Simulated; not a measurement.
Records of electronic-structure calculations.

## Pt(111) + 3 layers Ru(0001) / 4.0 Å vacuum / Pt(111): current against voltage

The cell holds 25 atoms: 22 Pt and 3 Ru. Cell: a = 2.773 Å, b = 2.773 Å, c = 69.513 Å, α = 90.0°, β = 90.0°, γ = 120.0°. It derives from Pt and Ru. Regions: left lead, 14 atoms (11 Pt and 3 Ru); right lead, 11 atoms (11 Pt). Vacuum lies along c.

```yaml
method: plane-wave DFT, PBE, PAW files; density and current solved under bias between two reservoirs (Landauer), atoms on ideal sites (and 1 further level or step)
program: unnamed code
settings_of_one_run: cutoff 420 eV, 8×8×1 k-mesh, Fermi-Dirac occupations, smearing width 0.1 eV, lead face Pt(111), overlayer Ru(0001), overlayer layers 3, gap 4 A, plane to plane
cost: 1 run, 19 min in all on 4 threads of Arm Neoverse V1, shared host (the runs of this entry)
notes: The program’s warnings: xc potential rough in thin density. On every other k-point the current differs by up to 8.0 % (at 0.5 V), a sign, though no proof, that the mesh serves. Spin-orbit coupling is left out, which matters for Pt.
conductance_at_0_v: 3.6e14 S/m²
current_density_at_minus_1_v: -3.49e14 A/m²
current_density_at_minus_0p5_v: -1.91e14 A/m²
current_density_at_0p5_v: 1.70e14 A/m²
current_density_at_1_v: 3.02e14 A/m²
voltage_drop_at_1_v: 0.929 V
```

The junction passes 3.0e14 A/m² at 1 V and has a conductance of 3.6e14 S/m² at 0 V. With 0.31 G0 per surface cell the junction lies between tunnelling and contact.

[Logs are printed without paths, hosts, clocks, repeated set-up lines and the standing remarks that a program may print on its own settings, such as how far it seeks lower states.]

[Hosts, paths, dates, database ids (printed as entryN), source tags and the programs' standing remarks are cut or masked in the printed files.]
